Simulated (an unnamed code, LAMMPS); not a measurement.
# A ladder of settings on glassy 29TiO2-71Al2O3 (mol %) (137 atoms), part 3 of 4

One fixed geometry of glassy 29TiO2-71Al2O3 (mol %) (137 atoms) is solved on a ladder of settings. A setting counts as converged where the r.m.s. difference of forces stays under 1 % of the r.m.s. force.

unnamed code; Kohn-Sham DFT, PBE, PAW (set soft_2), plane waves.

The cell: 9 Ti, 44 Al and 84 O. The quench rate of 1000 K/ps is many orders above laboratory rates. The network of bonds at the start is that of the classical potential that made the cell. Only the Γ point is sampled in the main run, in a cell whose shortest periodic width is 11 Å.

So far. Step 6 (K-mesh 2×2×2): Forces differ from the reference by 4.2 meV/Å r.m.s., 0.40 % of their size, within a tolerance of 1 %; the energy by -0.83 meV/atom. It took 2.5 min and 11 cycles; the reference's time can't be set against it, since the two runs asked for unlike analyses. Step 7 (Cutoff 600 eV): Forces differ from the reference by 0.94 meV/Å r.m.s., 0.091 % of their size, well within a tolerance of 1 %; the energy by -3.8 meV/atom.

## 8. Functional BLYP

BLYP pairs Becke exchange with LYP correlation, a common choice for molecules and liquids; it tends to underbind solids.

This step: Kohn-Sham DFT, BLYP, PAW (set soft_2), plane waves (unnamed code).

input.yaml

```yaml
crystal:
  lattice:
    - [11.39863, 0.0, 0.0]
    - [0.0, 11.39863, 0.0]
    - [0.0, 0.0, 11.39863]
  atoms:
    [... the 137 atom lines of step 3 ...]
kpoints:
  mp_grid: { grid: [1, 1, 1] }
hamiltonian:
  xc: blyp
scf:
  occupations: { method: fixed }
output:
  forces: true
  stress: true
  populations: true
  dos:
    method: { smearing: { sigma: 0.08 } }
    de: 0.1
    projected: { site_lists: { Al: [Al], O: [O], Ti: [Ti] } }
  eigenvalues: true
```

Run with:

```sh
$ dft run input.yaml --threads 8 --pin off --max-ram 15872MiB --backend cpu --events-out ev --progress --plain --runs-dir out
```

Numbers of over 12 decimals in the logs are rounded to 6 here.

The log of the run:

```text
[...]
Crystal: 137 atoms, lattice volume = 1481.010 Å³
Basis set: ecut = 420 eV, 28887 PW (Γ), exchange–correlation on 160×160×160 points (8 copies of the dense FFT grid, shifted against one another)
Bands: 509, of which v1, the nominal top of the filled ones, is band 372 counted from 1 (371 counted from 0)
Symmetry: 1 space group operations
[...]
k-points: 1
[...]
SCF iter   1: F=—  HF=-94362.115526 eV  |F-HF|=—  |Δ(HF+E_count)|=         —  Δρ=1.89e-2  dr2=3.75e0  ethr=1.77e-3  ⟨swp⟩=4.0  Hψ=1792  notcnv=0  defer=132
[...]
SCF iter  12: F=—  HF=-94361.067731 eV  |F-HF|=—  |Δ(HF+E_count)|=   8.36e-8  Δρ=2.56e-6  dr2=1.28e-7  ethr=8.54e-11  ⟨swp⟩=2.0  Hψ=640  notcnv=0  defer=128
SCF iter  13: F=-94361.067731 eV  HF=-94361.067731 eV  |F-HF|=2.18e-9  |Δ(HF+E_count)|=   4.86e-9  Δρ=1.08e-6  dr2=2.32e-8  ethr=1.34e-11  ⟨swp⟩=17.0  Hψ=2808  notcnv=0
SCF 1 converged in 13 iterations: F = -94361.067731 eV  dr2 = 2.32e-8
[...]
SCF converged after 13 iterations
Free energy (F): -94361.067731 eV
[...]
Internal energy: -94361.067731 eV  (E = F + TS)
E sigma→0 (E₀):  -94361.067731 eV
Fermi energy:    6.827878 eV
[...]
Σ components = -94361.067731   (vs F -94361.067731, Δ=0.00e0)
--- Forces (eV/Å), atoms counted from 1 ---
  atom   1  Ti    -0.55676385     0.68367825     0.19014112
  atom   2  Ti    -1.66821515    -2.71089268     0.36479755
  atom   3  Ti    -1.46139658    -0.01817973     1.43548287
  atom   4  Ti    -1.46391173    -0.72281487     1.80668499
[...]
atom 137  O      0.85485135    -1.28464090    -0.04881862
  max |Σ_I F_I| component: 1.32e-4 eV/Å
--- Stress (GPa, compression-positive) ---
       15.099560       0.179382       0.508210
        0.179410      14.983445       1.360055
        0.508179       1.360076      12.380927
  P = ⅓ Tr σ = 14.1546 GPa (141.546 kbar)
--- Band table (eV) ---
[...]
--- Löwdin populations: 137 sites ---
  site symbol       q [e]
     0     Ti     10.5082
     1     Ti     10.6283
     2     Ti     10.5374
[...]
136      O      6.9048
  spilling = 0.006877 (of n_electrons = 744.000000)
```

Elapsed: 17 s, on 8 threads of Intel Xeon Platinum 8488C (Sapphire Rapids), shared host; peak memory 2.4 GiB; 1.9 min of CPU time.

Forces differ from the reference by 73 meV/Å r.m.s., 7.1 % of their size; the pressure by +3.0 GPa and the gap by -0.072 eV.

## 9. R2SCAN+rVV10 (500 eV)

The model changes to r2SCAN+rVV10: the semilocal functional is swapped along with the treatment of dispersion, so the differences belong to both. Besides, the cutoff goes from 420 to 500 eV.

This step: Kohn-Sham DFT, r2SCAN+rVV10, PAW (set soft_2), plane waves (unnamed code).

Changes to input.yaml since step 8:

```diff
@@ -10,3 +10,4 @@
 hamiltonian:
-  xc: blyp
+  xc: r2scan
+  dispersion: rvv10
 scf:
@@ -18,3 +19,3 @@
   dos:
-    method: { smearing: { sigma: 0.08 } }
+    method: { smearing: { sigma: 0.15 } }
     de: 0.1
```

The log of the run:

```text
[...]
Crystal: 137 atoms, lattice volume = 1481.010 Å³
Basis set: ecut = 500 eV, 37529 PW (Γ), exchange–correlation on 384×384×384 points (64 copies of the dense FFT grid, shifted against one another)
Bands: 509, of which v1, the nominal top of the filled ones, is band 372 counted from 1 (371 counted from 0)
Symmetry: 1 space group operations
[...]
k-points: 1
[... 4 lines on functional and potentials left out ...]
rVV10 density: all electrons in the spheres
[...]
SCF iter   1: F=—  HF=-94224.458132 eV  |F-HF|=—  |Δ(HF+E_count)|=         —  Δρ=1.29e-2  dr2=3.35e0  dr2_τ=8.99e0  ethr=1.77e-3  ⟨swp⟩=5.0  Hψ=1805  notcnv=0  defer=134
[...]
SCF iter  11: F=—  HF=-94228.644912 eV  |F-HF|=—  |Δ(HF+E_count)|=   3.27e-7  Δρ=4.70e-6  dr2=3.97e-7  dr2_τ=4.04e-8  ethr=1.39e-10  ⟨swp⟩=2.0  Hψ=752  notcnv=0  defer=128
SCF iter  12: F=-94228.644912 eV  HF=-94228.644912 eV  |F-HF|=2.76e-10  |Δ(HF+E_count)|=   1.43e-8  Δρ=1.41e-6  dr2=4.04e-8  dr2_τ=3.22e-9  ethr=1.34e-11  ⟨swp⟩=14.0  Hψ=3275  notcnv=0
SCF 1 converged in 12 iterations: F = -94228.644912 eV  dr2 = 4.04e-8
[...]
SCF converged after 12 iterations
Free energy (F): -94228.644912 eV
[...]
Internal energy: -94228.644912 eV  (E = F + TS)
E sigma→0 (E₀):  -94228.644912 eV
Fermi energy:    6.139860 eV
[...]
Σ components = -94228.644912   (vs F -94228.644912, Δ=0.00e0)
--- Forces (eV/Å), atoms counted from 1 ---
  atom   1  Ti    -0.50151845     0.69035741     0.19281934
  atom   2  Ti    -1.77954695    -2.67219041     0.34765727
  atom   3  Ti    -1.47463770    -0.01433080     1.51484954
  atom   4  Ti    -1.53124627    -0.73572265     1.82399942
[...]
atom 137  O      0.70447025    -1.23395819    -0.00503456
  max |Σ_I F_I| component: 6.93e-5 eV/Å
--- Stress (GPa, compression-positive) ---
        6.092483       0.159634       0.556122
        0.159637       5.843384       1.537097
        0.556099       1.537100       3.122365
  P = ⅓ Tr σ = 5.0194 GPa (50.194 kbar)
--- Band table (eV) ---
[...]
--- Löwdin populations: 137 sites ---
  site symbol       q [e]
     0     Ti     10.4279
     1     Ti     10.5560
     2     Ti     10.4598
[...]
136      O      6.9202
  spilling = 0.007390 (of n_electrons = 744.000000)
```

It took 97 s on 8 threads; peak memory 5.7 GiB.

Keys that differ from the reference: hamiltonian.dispersion = "rvv10" and hamiltonian.xc = "r2scan".

Forces differ from the reference by 74 meV/Å r.m.s., 7.2 % of their size; the pressure by -6.2 GPa and the gap by +0.32 eV. It took 97 s and 12 cycles; the reference's time can't be set against it, since the two runs asked for unlike analyses.

## 10. A run with a doubtful setting

The input is spoilt on purpose; the run shows how that looks.

This step: Kohn-Sham DFT, PBE+U, PAW (set soft_2), plane waves (unnamed code).

input.yaml, the sections that differ from step 9:

```yaml
hamiltonian:
  xc: pbe
  hubbard: { sites: [{ species: Al, l: f, u_eff: 30.0 }] }
scf:
  occupations: { method: fixed }
  max_iter: 75
output:
  forces: true
# crystal, kpoints: as in step 9
```

The log of the run:

```text
Error: inconsistent input (hamiltonian.hubbard.sites[].l, hamiltonian.hubbard.sites[].shell): the file of Al doesn't list 4f, and it can't be added: PBE doesn't bind the shell 4f of the free atom, whose level lies at +1.02 eV. Type an atom or ion with it (hamiltonian.pseudopotentials.projection_atoms), take another file or name another shell
```

Run time: 0.08 s. Hardware: 8 threads; peak memory 0.098 GiB.

The run ended with an error.

The program's message: “Error: inconsistent input (hamiltonian.hubbard.sites[].l, hamiltonian.hubbard.sites[].shell): the file of Al doesn't list 4f, and it can't be added: PBE doesn't bind the shell 4f of the free atom, who …”

The fault in the input: a U on a shell that isn't there (hamiltonian.hubbard = {"sites": [{"species": "Al", "l": "f", "u_eff": 30.0}]}). The fix is to take out hamiltonian.hubbard.

## 11. Changed: scf.mixing.preconditioner = "local_kerker"

Changed here: scf.mixing.preconditioner = "local_kerker".

This step: Kohn-Sham DFT, PBE, PAW (set soft_2), plane waves (unnamed code).

input.yaml, the sections that differ from step 10:

```yaml
hamiltonian:
  xc: pbe
scf:
  occupations: { method: fixed }
  mixing: { preconditioner: local_kerker }
output:
  forces: true
  stress: true
  populations: true
  dos:
    method: { smearing: { sigma: 0.1 } }
    de: 0.1
    projected: { site_lists: { Al: [Al], O: [O], Ti: [Ti] } }
  eigenvalues: true
# crystal, kpoints: as in step 10
```

The log of the run:

```text
[...]
Crystal: 137 atoms, lattice volume = 1481.010 Å³
Basis set: ecut = 420 eV, 28887 PW (Γ), exchange–correlation on 160×160×160 points (8 copies of the dense FFT grid, shifted against one another)
Bands: 509, of which v1, the nominal top of the filled ones, is band 372 counted from 1 (371 counted from 0)
Symmetry: 1 space group operations
[...]
k-points: 1
[...]
SCF iter   1: F=—  HF=-93981.430043 eV  |F-HF|=—  |Δ(HF+E_count)|=         —  Δρ=3.91e-3  dr2=3.07e-1  ethr=1.77e-3  ⟨swp⟩=5.0  Hψ=1794  notcnv=0  defer=133
SCF iter   2: F=—  HF=-93981.393557 eV  |F-HF|=—  |Δ(HF+E_count)|=   3.65e-2  Δρ=1.93e-3  dr2=7.62e-2  ethr=4.13e-5  ⟨swp⟩=3.0  Hψ=956  notcnv=0  defer=135
[...]
SCF iter   9: F=—  HF=-93981.383741 eV  |F-HF|=—  |Δ(HF+E_count)|=   6.65e-8  Δρ=3.84e-6  dr2=2.03e-7  ethr=1.85e-10  ⟨swp⟩=2.0  Hψ=747  notcnv=0  defer=133
SCF iter  10: F=-93981.383741 eV  HF=-93981.383741 eV  |F-HF|=1.79e-8  |Δ(HF+E_count)|=   2.50e-8  Δρ=1.38e-6  dr2=2.69e-8  ethr=1.34e-11  ⟨swp⟩=16.0  Hψ=2952  notcnv=0
SCF 1 converged in 10 iterations: F = -93981.383741 eV  dr2 = 2.69e-8
[...]
SCF converged after 10 iterations
Free energy (F): -93981.383741 eV
[...]
Internal energy: -93981.383741 eV  (E = F + TS)
E sigma→0 (E₀):  -93981.383741 eV
Fermi energy:    6.508108 eV
[...]
Σ components = -93981.383741   (vs F -93981.383741, Δ=0.00e0)
--- Forces (eV/Å), atoms counted from 1 ---
  atom   1  Ti    -0.51752294     0.66220643     0.15012384
  atom   2  Ti    -1.70008168    -2.60864356     0.39308170
  atom   3  Ti    -1.44387454     0.01005036     1.46361646
  atom   4  Ti    -1.50492837    -0.71761742     1.79474117
[...]
atom 137  O      0.87055812    -1.26956751    -0.05205911
  max |Σ_I F_I| component: 2.40e-5 eV/Å
--- Stress (GPa, compression-positive) ---
       12.220452       0.166041       0.529271
        0.166029      11.992818       1.328419
        0.529285       1.328410       9.337359
  P = ⅓ Tr σ = 11.1835 GPa (111.835 kbar)
--- Band table (eV) ---
[...]
--- Löwdin populations: 137 sites ---
  site symbol       q [e]
     0     Ti     10.5149
     1     Ti     10.6350
     2     Ti     10.5478
[...]
136      O      6.8878
  spilling = 0.007110 (of n_electrons = 744.000000)
```

Wall time 14 s (8 threads); peak memory 2.4 GiB.

Forces differ from the reference by 0.018 meV/Å r.m.s., 0.0018 % of their size, well within a tolerance of 1 %.

## 12. All settings compared

Each row is set against the plane-wave reference (Kohn-Sham DFT, PBE, PAW (set soft_2), plane waves; r.m.s. force component 1.03 eV/Å). Energies are set beside the reference only for runs with its functional, potentials and electron count. The program adds a Pulay correction for the finite basis to its stress, so pressure follows the cutoff otherwise than in a code without one. Times are for 8 threads of Intel Xeon Platinum 8488C (Sapphire Rapids), shared host. The reference's time includes grids, which some other runs skip.

```
                                       run  Δ force, r.m.s. (meV/Å)  share of r.m.s. force (%)  Δ energy (meV/atom)  Δ pressure (GPa)  Δ gap (eV)  cycles     time  host memory (GiB)
                                 reference                        -                          -                    -                 -           -      11     16 s                2.4
                          spin polarised §                    0.021                      0.002                    0                 0     -1.0e-4      16     84 s                3.6
                     JTH PAW set (1380 eV)                     44.5                       4.32                    -             0.751     -0.0083      17     89 s                 13
                              k-mesh 2×2×2                     4.16                      0.403               -0.831            0.0114      5.0e-4      11  2.5 min                 12
                             cutoff 600 eV                    0.936                     0.0907                -3.82            0.0038      2.0e-4      11     25 s                3.7
                           functional BLYP                     73.1                       7.09                    -              2.97     -0.0721      13     17 s                2.4
                     r2SCAN+rVV10 (500 eV)                     73.8                       7.16                    -             -6.16       0.316      12     97 s                5.7
scf.mixing.preconditioner = "local_kerker"                    0.018                     0.0018                    0                 0     -1.0e-4      10     14 s                2.4
```

§ No starting moments were typed, so this run doesn't test for magnetism.

(Part 3 of 4 ends here.)

[Logs are printed without paths, hosts, clocks, repeated set-up lines and the standing remarks that a program may print on its own settings, such as how far it seeks lower states.]

[Hosts, paths, dates, database ids (printed as entryN), source tags and the programs' standing remarks are cut or masked in the printed files.]
